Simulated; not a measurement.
# PtS2 monolayer (2H): modes against uniaxial strain along the armchair direction, normal to a, with the width clamped, part 2 of 3

Aim: how do the optical modes of PtS2 monolayer (2H) shift and split under this strain?

DFT PBE, scalar-relativistic, plane waves, PAW; PAW set soft_1.

So far: The starting structure; A rough relaxation first; Bringing the structure to rest.

**4. Tight relaxation**

Phonons need small forces and stress, so the relaxation is finished with tight tolerances on 15×15×1 k points.

Contents of input.yaml:

```yaml
crystal:
  lattice:
    - [3.4841280649, 0.0, 0.0]
    - [-1.7420640325, 3.0173434143, 0.0]
    - [0.0, 0.0, 30.0]
  atoms:
    - { symbol: Pt, position: [0.3333333333, 0.6666666667, 0.3333333333] }
    - { symbol: S, position: [0.6666666667, 0.3333333333, 0.3796772318] }
    - { symbol: S, position: [0.6666666667, 0.3333333333, 0.2869894349] }
  periodic: [true, true, false]
kpoints:
  mp_grid: { grid: [15, 15, 1] }
hamiltonian:
  xc: pbe
  pseudopotentials: { kind: paw, paw: { folder: soft_1 } }
scf:
  occupations: { method: methfessel_paxton, width: 0.2 }
output:
  forces: true
  stress: true
  eigenvalues: true
  write_density: true
  write_potential: true
  elf: true
  volumetric_format: npy
relax:
  adjacent_minimum: "off"
  f_tol: 0.001
  max_steps: 60
  cell: { stress_2d_tol: 0.002 }
```

On the command line:

```sh
$ dft run input.yaml --threads 4 --pin off --max-ram 16384MiB --backend cpu --events-out ev --progress --plain --runs-dir out
```

Numbers of over 12 decimals in the logs are rounded to 6 here.

The log of the run:

```text
[...]
Crystal: 3 atoms, lattice volume = 315.384 Å³
Basis set: ecut = 420 eV, 6167 PW (Γ), exchange–correlation on 48×48×432 points (8 copies of the dense FFT grid, shifted against one another)
Bands: 19, of which v1, the nominal top of the filled ones, is band 15 counted from 1 (14 counted from 0)
Symmetry: 12 space group operations
[...]
--- Relaxed structure (4 steps of the walk, 4 accepted, 1 SCFs on fresh bases) ---
[...]
cell:  # Å, volume = 315.5855 Å³
    - [3.485239, 2.8876720881560085e-11, 0.0]
    - [-1.742619, 3.018305, 0.0]
    - [0.0, 0.0, 30.0]
  atoms:
    - { symbol: Pt, position: [0.333333, 0.666667, 0.333333] }
    - { symbol: S, position: [0.666667, 0.333333, 0.379636] }
    - { symbol: S, position: [0.666667, 0.333333, 0.287031] }
[key lines of the parts left out:]
SCF converged after 7 iterations
Free energy (F): -14328.148131 eV
Fermi energy:    -5.193975 eV
P = ½ c Tr σ = 0.0005 N/m
```

Elapsed: 27 s, on 4 threads of Arm Neoverse V1, shared host; peak memory 0.64 GiB; 1.8 min of CPU time.

Little changed from the start: no atom moved by 0.005 Å and no cell edge by 0.1 %.

This step gave:

```
area per atom : 3.507 Å²
```

ELF in the ac plane at fractional y = 0.333, with atoms of S within 0.2 Å of it. It is the smooth field of the valence electrons, not physical close to the nuclei.

Ten even steps from '0' (0.00) to '9' (0.83), each cell a mean:
```
00000000000000
00000000000000
00000000000000
00000000000000
00000000000000
00000000000000
00000000000000
00000000000000
00000000000000
00000000000000
00000000000000
00000000000000
00000000000000
10001246777654
62114899655899
43333456545665
43334567544676
52014799877999
10000135566542
00000000000000
00000000000000
00000000000000
00000000000000
00000000000000
```
Columns run along a (3.5 Å), rows up along c (30.0 Å). Atoms in or near the plane, at fractional coordinates: S at (0.67, 0.38), S at (0.67, 0.29).

Electrostatic potential energy in the ac plane at fractional y = 0.333, with atoms of S within 0.2 Å of it. With pseudopotentials it is smooth inside the atoms' cores, unlike the true potential.

Ten even steps from '_' (-30 eV) to '@' (0 eV), each cell a mean:
```
@@@@@@@@@@@@@@@@@@@@@@@@@@@@
@@@@@@@@@@@@@@@@@@@@@@@@@@@@
@@@@@@@@@@@@@@@@@@@@@@@@@@@@
@@@@@@@@@@@@@@@@@@@@@@@@@@@@
@@@@@@@@@@@@@@@@@@@@@@@@@@@@
@@@@@@@@@@@@@@@@@@@@@@@@@@@@
@@@@@@@@@@@@@@@@@@@@@@@@@@@@
@@@@@@@@@@@@@@@@@@@@@@@@@@@@
@@@@@@@@@@@@@@@@@@@@@@@@@@@@
@@@@@@@@@@@@@@@@@@@@@@@@@@@@
@@@@@@@@@@@@@@@@@@@@@@@@@@@@
@@@@@@@@@@@@@@@@@@@@@@@@@@@@
@@@@@@@@@@@@@@@@@@@@@@@@@@@@
@@@@@@@@@@@@@@@@@@@@@@@@@@@@
%%@@@@@@%%##++..________--**
####****####**==------==++##
############++--::....::==**
%%@@@@@@@@%%**::......::==##
@@@@@@@@@@@@@@@@@@@@@@@@@@@@
@@@@@@@@@@@@@@@@@@@@@@@@@@@@
@@@@@@@@@@@@@@@@@@@@@@@@@@@@
@@@@@@@@@@@@@@@@@@@@@@@@@@@@
@@@@@@@@@@@@@@@@@@@@@@@@@@@@
@@@@@@@@@@@@@@@@@@@@@@@@@@@@
```
Columns run along a (3.5 Å; values clipped at the 3rd and 97th percentile), rows up along c (30.0 Å). Atoms in or near the plane, at fractional coordinates: S at (0.67, 0.38), S at (0.67, 0.29).

Valence density in the ac plane at fractional y = 0.333, with atoms of S within 0.2 Å of it. It is the smooth field of the valence electrons, not physical close to the nuclei.

Ten even steps from '_' (0.00 × 1e-1 e/Å³) to '@' (8.82 × 1e-1 e/Å³), each cell a mean:
```
____________________________
____________________________
____________________________
____________________________
____________________________
____________________________
____________________________
____________________________
____________________________
____________________________
____________________________
____________________________
____________________________
________________......______
::..__....--**@@@@##%%@@%%==
====++++====++**##**####**==
============**%%%%####%%##++
..______..::++%%%%##%%%%**--
____________________________
____________________________
____________________________
____________________________
____________________________
____________________________
```
Columns run along a (3.5 Å), rows up along c (30.0 Å). Atoms in or near the plane, at fractional coordinates: S at (0.67, 0.38), S at (0.67, 0.29).

The largest force component left is 0.098 meV/Å, within the tolerances set.

**5. Modes at rest**

The force constants come from the linear response of the density to a displacement.

The modes at rest are the reference of the series.

input.yaml, the sections that differ from step 4:

```yaml
crystal:
  lattice:
    - [3.485238871, 0.0, 0.0]
    - [-1.7426194355, 3.0183054005, 0.0]
    - [0.0, 0.0, 30.0]
  atoms:
    - { symbol: Pt, position: [0.3333333333, 0.6666666667, 0.3333333333] }
    - { symbol: S, position: [0.6666666667, 0.3333333333, 0.3796361141] }
    - { symbol: S, position: [0.6666666667, 0.3333333333, 0.2870305526] }
  periodic: [true, true, false]
output:
  eigenvalues: true
phonons:
  method: dfpt
# kpoints, hamiltonian, scf: as in step 4
# relax: removed
```

The log of the run:

```text
[...]
Crystal: 3 atoms, lattice volume = 315.585 Å³
Basis set: ecut = 420 eV, 6167 PW (Γ), exchange–correlation on 48×48×432 points (8 copies of the dense FFT grid, shifted against one another)
Bands: 19, of which v1, the nominal top of the filled ones, is band 15 counted from 1 (14 counted from 0)
Symmetry: 12 space group operations
k-points: 64 of 225 (irreducible under 2 space group operations, time reversal used)
[...]
SCF iter   1: F=—  HF=-14329.162708 eV  |F-HF|=—  |Δ(HF+E_count)|=         —  Δρ=3.81e-2  dr2=6.16e0  ethr=3.10e-3  ⟨swp⟩=15.5  Hψ=11697  notcnv=0
[...]
SCF iter  11: F=-14328.148131 eV  HF=-14328.148131 eV  |F-HF|=5.09e-11  |Δ(HF+E_count)|=  7.64e-10  S|Δr|=    0.00e0  Δρ=2.87e-8  dr2=3.93e-12  ethr=1.00e-12  ⟨swp⟩=17.6  Hψ=11173  notcnv=0
SCF 1 converged in 11 iterations: F = -14328.148131 eV  dr2 = 3.93e-12
[...]
DFPT response loops at Γ: preconditioner auto → none (partly filled bands, converged f_vac=0.779); β = 0.50; Broyden in place of MSR1
SCF converged after 11 iterations
[...]
Free energy (F): -14328.148131 eV
[...]
Internal energy: -14328.145832 eV  (E = F + TS)
E sigma→0 (E₀):  -14328.147556 eV
Entropy (-TS):   -0.002299 eV (-0.766 meV/atom)
Fermi energy:    -5.193972 eV
Step filling:    the computed levels leave a gap of 0.0000 eV = 0.0 smearing widths at the electron count; against every level under it full and every level over it empty, smearing changes F+E_penalty+E_count by -2.390 meV and its σ→0 estimate by -1.815 meV
[...]
--- Band table (eV; the first three rows and the last of 64) ---
  k-point 0: bands = [... 11 lower, -7.5489, -6.7837, -4.8910, -4.8910, -4.5027, -4.5027, -2.1691, -0.4506]
  k-point 1: bands = [... 11 lower, -7.6112, -6.7338, -5.0219, -4.8324, -4.6791, -4.5980, -1.9073, -0.3820]
  k-point 2: bands = [... 11 lower, -7.7990, -6.6605, -5.2702, -5.0550, -4.8599, -4.6746, -1.3060, -0.1849]
  k-point 63: bands = [... 11 lower, -8.8174, -7.7350, -7.3589, -5.9457, -4.8176, -3.8517, -0.4098, 1.4577]
--- Phonons (Γ-DFPT): 4 representative perturbations + reference, on 64 of 225 k-points (Σ response iterations 23) ---
  k mesh reduced under 2 symmetry operations, with k and −k counted as one. Each operation leaves every solved perturbation unchanged. A smaller set is not used because it would not reduce the number of displacements times k-points to solve
  ASR residual: 1.161e-4 → 0.000e0 eV/Å²; symmetrization residual: 1.753e-5 eV/Å²
  ASR residual per site (eV/Å²): 1.16e-4 1.21e-5 1.21e-5
  Γ frequencies (cm⁻¹): -75.12 -75.12 0.00 0.00 0.00 89.29 126.50 126.50 306.84
  non-analytic LO–TO correction: not included (Born effective charges unavailable; polar crystals: no LO–TO splitting at Γ)
```

Wall time 72 s (4 threads); peak memory 1.5 GiB; 4.7 min of CPU time.

This step gave:

```yaml
sum_rule_residual_before_enforcement: 1.16e-4 eV/Å²
point_group: -6m2
highest_optical_mode_at_the_zone_centre_no_lo_to_term: 306.8 cm⁻¹
lowest_optical_zone_centre_mode: -75.12 cm⁻¹
```

Patterns of degenerate modes are one choice out of their space. The modes at Γ (shares of kinetic energy by element, %) (negative means imaginary):

```csv
mode,frequency (cm⁻¹),symmetry,Pt %,S %
1,-75.1,E',25,75
2,-75.1,E',25,75
3,0.0,acoustic,75,25
4,0.0,acoustic,75,25
5,0.0,acoustic,75,25
6,89.3,A2'',25,75
7,126.5,E'',0,100
8,126.5,E'',0,100
9,306.8,A1',0,100
```

Displacements in mode 1 (-75.1 cm⁻¹), the largest set to 1:
```
Pt1  0.00 -0.33  0.00
S2   0.00  1.00  0.00
S3   0.00  1.00  0.00
```

Displacements in mode 9 (306.8 cm⁻¹), the largest set to 1:
```
Pt1  0.00  0.00  0.00
S2   0.00  0.00 -1.00
S3   0.00  0.00  1.00
```

Before it was imposed, the acoustic sum rule was missed by 1.2e-4 eV/Å². Small misses are needed for a sound result but don't prove that mesh and cutoff are converged. The lowest optical mode is imaginary, 75.1i cm⁻¹, so the energy falls along it.

**6. Relaxation of a member: uniaxial strain of +5 % along the armchair direction, normal to a, with the width clamped**

The cell takes a uniaxial strain of +5 % along the armchair direction, normal to a, with the width clamped. The cell is held, and the atoms relax in it.

input.yaml, the sections that differ from step 5:

```yaml
crystal:
  lattice:
    - [3.485238871, 0.0, 0.0]
    - [-1.7426194355, 3.1692206705, 0.0]
    - [0.0, 0.0, 30.0]
  atoms:
    - { symbol: Pt, position: [0.3487547028, 0.6975094056, 0.3333333333] }
    - { symbol: S, position: [0.6589559819, 0.3179119639, 0.3781023919] }
    - { symbol: S, position: [0.6589559819, 0.3179119639, 0.2885642748] }
  periodic: [true, true, false]
output:
  forces: true
  stress: true
  eigenvalues: true
relax:
  adjacent_minimum: "off"
  f_tol: 0.001
  max_steps: 60
# kpoints, hamiltonian, scf: as in step 5
# phonons: removed
```

The log of the run:

```text
[...]
--- Relaxed structure (5 steps of the walk, 5 accepted, 0 SCFs on fresh bases) ---
  F+E_penalty+E_count = -14328.14693505 eV   max|allowed force component| = 4.351e-4 eV/Å
  cell:  # Å, volume = 331.3647 Å³
    - [3.485238871, 0.0, 0.0]
    - [-1.7426194355, 3.1692206705, 0.0]
    - [0.0, 0.0, 30.0]
  atoms:
    - { symbol: Pt, position: [0.350216, 0.700432, 0.333333] }
    - { symbol: S, position: [0.658225, 0.316451, 0.377688] }
    - { symbol: S, position: [0.658225, 0.316451, 0.288979] }
[key lines of the parts left out:]
SCF converged after 4 iterations
Free energy (F): -14328.146935 eV
Fermi energy:    -5.164123 eV
P = ½ c Tr σ = -1.0456 N/m
```

Run time: 53 s. Hardware: 4 threads; peak memory 0.81 GiB; 3.5 min of CPU time.

Relaxation path:

```csv
step,energy less that of the first step (eV),largest force component (eV/Å)
1,0.0000,0.1346
2,-0.0021,0.0777
3,-0.0025,0.0156
4,-0.0026,0.0015
5,-0.0026,0.0004
```

Forces are held to the 4 operations that the run works with; a distortion that breaks them can't arise in this run.

The atoms that moved most (Å):

```csv
atom,dx,dy,dz,length
S3,0.000,-0.005,0.012,0.013
S2,0.000,-0.005,-0.012,0.013
Pt1,0.000,0.009,0.000,0.009
```

Final coordinates:

```xyz
3
Lattice="3.4852 0.0000 0.0000 -1.7426 3.1692 0.0000 0.0000 0.0000 30.0000" Properties=species:S:1:pos:R:3
Pt    0.0000    2.2198   10.0000
S     1.7426    1.0029   11.3306
S     1.7426    1.0029    8.6694
```

Numbers from this step:

| Item | Value |
| --- | --- |
| area per atom | 3.682 Å² |

The largest force component left is 0.43 meV/Å.

**7. Modes of this member: uniaxial strain of +5 % along the armchair direction, normal to a, with the width clamped**

The zone-centre modes follow for uniaxial strain of +5 % along the armchair direction, normal to a, with the width clamped.

input.yaml, the sections that differ from step 6:

```yaml
crystal:
  lattice:
    - [3.485238871, 0.0, 0.0]
    - [-1.7426194355, 3.1692206705, 0.0]
    - [0.0, 0.0, 30.0]
  atoms:
    - { symbol: Pt, position: [0.3502158635, 0.700431727, 0.3333333333] }
    - { symbol: S, position: [0.6582254016, 0.3164508032, 0.3776878767] }
    - { symbol: S, position: [0.6582254016, 0.3164508032, 0.2889787899] }
  periodic: [true, true, false]
output:
  eigenvalues: true
phonons:
  method: dfpt
# kpoints, hamiltonian, scf: as in step 6
# relax: removed
```

The log of the run:

```text
zone centre: on kpoints.mp_grid the ground state, and the responses unless they are solved on pairs of k-points, stand on 64 of the mesh's 225 k-points, reduced under 2 symmetry operations, with k and −k counted as one. Each operation leaves every solved displacement unchanged or reverses it
[...]
Crystal: 3 atoms, lattice volume = 331.365 Å³
Basis set: ecut = 420 eV, 6423 PW (Γ), exchange–correlation on 60×60×432 points (8 copies of the dense FFT grid, shifted against one another)
Bands: 19, of which v1, the nominal top of the filled ones, is band 15 counted from 1 (14 counted from 0)
Symmetry: 4 space group operations
k-points: 64 of 225 (irreducible under 2 space group operations, time reversal used)
[...]
SCF iter   1: F=—  HF=-14329.144416 eV  |F-HF|=—  |Δ(HF+E_count)|=         —  Δρ=3.71e-2  dr2=6.24e0  ethr=3.10e-3  ⟨swp⟩=15.7  Hψ=11786  notcnv=0
[...]
SCF iter  12: F=-14328.146935 eV  HF=-14328.146935 eV  |F-HF|=1.02e-10  |Δ(HF+E_count)|=  8.00e-10  S|Δr|=    0.00e0  Δρ=1.94e-8  dr2=2.30e-12  ethr=1.00e-12  ⟨swp⟩=16.8  Hψ=10874  notcnv=0
SCF 1 converged in 12 iterations: F = -14328.146935 eV  dr2 = 2.30e-12
[...]
SCF converged after 12 iterations
[...]
Free energy (F): -14328.146935 eV
[...]
Internal energy: -14328.145855 eV  (E = F + TS)
E sigma→0 (E₀):  -14328.146665 eV
Entropy (-TS):   -0.001080 eV (-0.360 meV/atom)
Fermi energy:    -5.164119 eV
[...]
--- Band table (eV; the first three rows and the last of 64) ---
  k-point 0: bands = [... 11 lower, -7.2840, -6.2633, -5.2808, -5.0286, -4.3176, -4.0995, -2.3399, -0.4653]
  k-point 1: bands = [... 11 lower, -7.3800, -6.2350, -5.2075, -5.1394, -4.4526, -4.2129, -2.1283, -0.4087]
  k-point 2: bands = [... 11 lower, -7.6515, -6.2118, -5.3951, -5.0104, -4.7165, -4.5243, -1.6046, -0.2525]
  k-point 63: bands = [... 11 lower, -8.5237, -7.6198, -6.9473, -5.9782, -4.5145, -3.8050, -0.4594, 1.2215]
[...]
ASR residual: 5.592e-5 → 0.000e0 eV/Å²; symmetrization residual: 6.238e-6 eV/Å²
  ASR residual per site (eV/Å²): 5.59e-5 1.01e-5 1.01e-5
  Γ frequencies (cm⁻¹): -116.70 -40.68 0.00 0.00 0.00 125.76 208.82 213.21 295.72
[...]
```

Elapsed: 1.9 min, on 4 threads; peak memory 1.7 GiB; 7.4 min of CPU time.

This step gave:

```
sum-rule residual before enforcement                    : 5.59e-5 eV/Å²
point group                                             : mm2
highest optical mode at the zone centre (no LO-TO term) : 295.7 cm⁻¹
lowest optical zone-centre mode                         : -116.7 cm⁻¹
```

Patterns of degenerate modes are one choice out of their space. The modes at Γ (shares of kinetic energy by element, %) (negative means imaginary):

```csv
mode,frequency (cm⁻¹),symmetry,Pt %,S %
1,-116.7,B1,15,85
2,-40.7,B2,25,75
3,0.0,acoustic,75,25
4,0.0,acoustic,75,25
5,0.0,acoustic,75,25
6,125.8,A2,0,100
7,208.8,A1,24,76
8,213.2,B1,9,91
9,295.7,A1,1,99
```

Displacements in mode 1 (-116.7 cm⁻¹), the largest set to 1:
```
Pt1  0.00  0.00 -0.33
S2   0.00 -0.91  1.00
S3   0.00  0.91  1.00
```

Displacements in mode 9 (295.7 cm⁻¹), the largest set to 1:
```
Pt1  0.00  0.06  0.00
S2   0.00 -0.19 -1.00
S3   0.00 -0.19  1.00
```

The lowest optical mode is imaginary, 116.7i cm⁻¹, so the energy falls along it, and the highest lies at 295.7 cm⁻¹.

Between step 5 and this run (strain 5 %) the value for the highest optical mode at the zone centre (no LO-TO term) moves from 307 cm⁻¹ to 296 cm⁻¹ (-4 %).

**8. Relaxation of a member: uniaxial strain of -3 % along the armchair direction, normal to a, with the width clamped**

The cell takes a uniaxial strain of -3 % along the armchair direction, normal to a, with the width clamped. The cell is held, and the atoms relax in it.

input.yaml, the sections that differ from step 7:

```yaml
crystal:
  lattice:
    - [3.485238871, 0.0, 0.0]
    - [-1.7426194355, 2.9277562385, 0.0]
    - [0.0, 0.0, 30.0]
  atoms:
    - { symbol: Pt, position: [0.3208297811, 0.6416595622, 0.3333333333] }
    - { symbol: S, position: [0.6729184428, 0.3458368856, 0.3803101562] }
    - { symbol: S, position: [0.6729184428, 0.3458368856, 0.2863565104] }
  periodic: [true, true, false]
output:
  forces: true
  stress: true
  eigenvalues: true
relax:
  adjacent_minimum: "off"
  f_tol: 0.001
  max_steps: 60
# kpoints, hamiltonian, scf: as in step 7
# phonons: removed
```

The log of the run:

```text
[...]
Crystal: 3 atoms, lattice volume = 306.118 Å³
Basis set: ecut = 420 eV, 5973 PW (Γ), exchange–correlation on 48×48×432 points (8 copies of the dense FFT grid, shifted against one another)
Bands: 19, of which v1, the nominal top of the filled ones, is band 15 counted from 1 (14 counted from 0)
Symmetry: 4 space group operations
[...]
--- Relaxed structure (6 steps of the walk, 6 accepted, 0 SCFs on fresh bases) ---
  F+E_penalty+E_count = -14328.14049020 eV   max|allowed force component| = 2.456e-5 eV/Å
  cell:  # Å, volume = 306.1179 Å³
    - [3.485238871, 0.0, 0.0]
    - [-1.7426194355, 2.9277562385, 0.0]
    - [0.0, 0.0, 30.0]
  atoms:
    - { symbol: Pt, position: [0.320860, 0.641720, 0.3333333333] }
    - { symbol: S, position: [0.672903, 0.345807, 0.380639] }
    - { symbol: S, position: [0.672903, 0.345807, 0.286028] }
[key lines of the parts left out:]
SCF converged after 4 iterations
Free energy (F): -14328.140490 eV
Fermi energy:    -5.233530 eV
P = ½ c Tr σ = 1.3019 N/m
```

It took 57 s on 4 threads; peak memory 0.78 GiB.

(Continued in part 3 of 3.)

[Logs are printed without paths, hosts, clocks, repeated set-up lines and the standing remarks that a program may print on its own settings, such as how far it seeks lower states.]

[Hosts, paths, dates, database ids (printed as entryN), source tags and the programs' standing remarks are cut or masked in the printed files.]
